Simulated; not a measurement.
Entries from a set of simulations; values are calculated unless marked as measured.

```json
{"subject": "Rh-Os-Rh stack of (100) layers: electron–phonon coupling and resistivity", "lattice_ang": [[2.676, 0.0, 0.0], [0.0, 2.676, 0.0], [0.0, 0.0, 31.4635]], "atoms": [["Rh", 1.0, 1.0, 0.179], ["Os", 0.5, 0.5, 0.2357], ["Rh", 0.0, 0.0, 0.2924]], "method": "DFT PBEsol, scalar-relativistic, plane waves, PAW; PAW set soft_1", "program": "unnamed code", "settings_of_one_run": "cutoff 420 eV, 12×12×1 k-mesh, Methfessel-Paxton occupations, smearing width 0.2 eV, 20×20×1 scattering mesh, 4×4×1 q-mesh, PAW set soft 1", "cost": "9 runs, 41 min in all on 4 threads of Arm Neoverse V1, shared host (the runs of this entry)", "notes": "In doubt: the program doubts the meshes or the phonons of the coupling sums (in some of the runs), which bears on λ, Tc and transport values. Values taken over the cell’s volume include its vacuum. The program’s warnings: eigensolver not converged, symmetry narrowed by fft grid and vibrations at or below zero. No spin–orbit coupling, which matters for Os. The structure is a hand-built model. The imaginary mode of the coarsest meshes is gone at the same wavevector on the finer ones. By the run’s own test, which takes the component that moves most, the resistivity at 300 K moves by 6 % between its two finest scattering meshes, so it is not converged. In the run quoted no mode is imaginary at the wavevectors of the 4×4×1 mesh; another run of the session found or stopped at an imaginary mode. In the plain interpolation 0.81 % of the modes are imaginary. Only scattering by harmonic phonons counts; impurities, grain boundaries and thermal expansion are left out. The structure was built by hand as an ordered model, and its stability against other phases was not tested.", "results": {"run": "PBEsol, q 4×4×1, k 12×12×1, scattering 20×20×1", "coupling_constant_lambda": "0.402", "log_mean_phonon_energy_omega_log": "15.9 meV", "states_at_the_fermi_level": "1.99 states/eV/spin/cell", "sheet_resistance_at_300_k": "104 Ω per square", "change_between_its_two_finest_scattering_meshes": "λ 9 %, resistivity at 300 K 6 %", "time_of_that_run": "14 min"}}
```

[Logs are printed without paths, hosts, clocks, repeated set-up lines and the standing remarks that a program may print on its own settings, such as how far it seeks lower states.]

[Hosts, paths, dates, database ids (printed as entryN), source tags and the programs' standing remarks are cut or masked in the printed files.]
